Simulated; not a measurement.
Entries from a set of simulations; values are calculated unless marked as measured.

## Lattice dynamics of (GaP)1(CuCl)2 [001] superlattice, started as zinc blende

Symmetry: Imm2, No. 44, orthorhombic system. Conventional cell: a = 3.841 Å, b = 4.021 Å, c = 15.343 Å, α = 90.00°, β = 90.00°, γ = 90.00°. Nearest to Cl lie 4 Cu at 2.27 to 2.50 Å. Nearest to Cl lie 2 Cu at 2.35 Å and 2 Ga at 2.57 Å. Cu has 2 P at 2.19 Å and 2 Cl at 2.50 Å nearest. Nearest to Cu lie 4 Cl at 2.27 to 2.35 Å. Nearest to Ga lie 2 P at 2.26 Å and 2 Cl at 2.57 Å. Nearest to P lie 2 Cu at 2.19 Å and 2 Ga at 2.26 Å. Farther neighbours and most contacts between anions are not listed.

```
method                                                  : DFT PBEsol, scalar-relativistic, plane waves, PAW
program                                                 : unnamed code
settings of one run                                     : cutoff 420 eV, 8×8×8 k-mesh, Gaussian occupations, smearing width 0.01 eV
cost                                                    : 4 runs, 14 min in all on 8 threads of Arm Neoverse N1, shared host (the runs of this entry)
notes                                                   : The structure was built from a prototype and need not be the compound’s stable phase. The program’s warnings: symmetry narrowed by fft grid. The starting cell was built on a prototype and not taken from a measurement, so the phase need not exist. These are harmonic frequencies at zero temperature: anharmonic shifts, linewidths and thermal expansion are left out.
space group after relaxation (within 0.01 Å)            : Imm2
volume per atom                                         : 19.7 Å³
gap on the k-mesh                                       : 0.161 eV
highest optical mode at the zone centre (no LO-TO term) : 433 cm⁻¹
lowest optical zone-centre mode                         : -20.6 cm⁻¹
imaginary modes at Γ (the only wavevector solved)       : yes
```

A zone-centre mode is imaginary (20.6i cm⁻¹), so this structure is not a minimum of the energy. Without the field, the optical modes at Γ span -21 to 433 cm⁻¹ (negative means imaginary).

[Logs are printed without paths, hosts, clocks, repeated set-up lines and the standing remarks that a program may print on its own settings, such as how far it seeks lower states.]

[Hosts, paths, dates, database ids (printed as entryN), source tags and the programs' standing remarks are cut or masked in the printed files.]
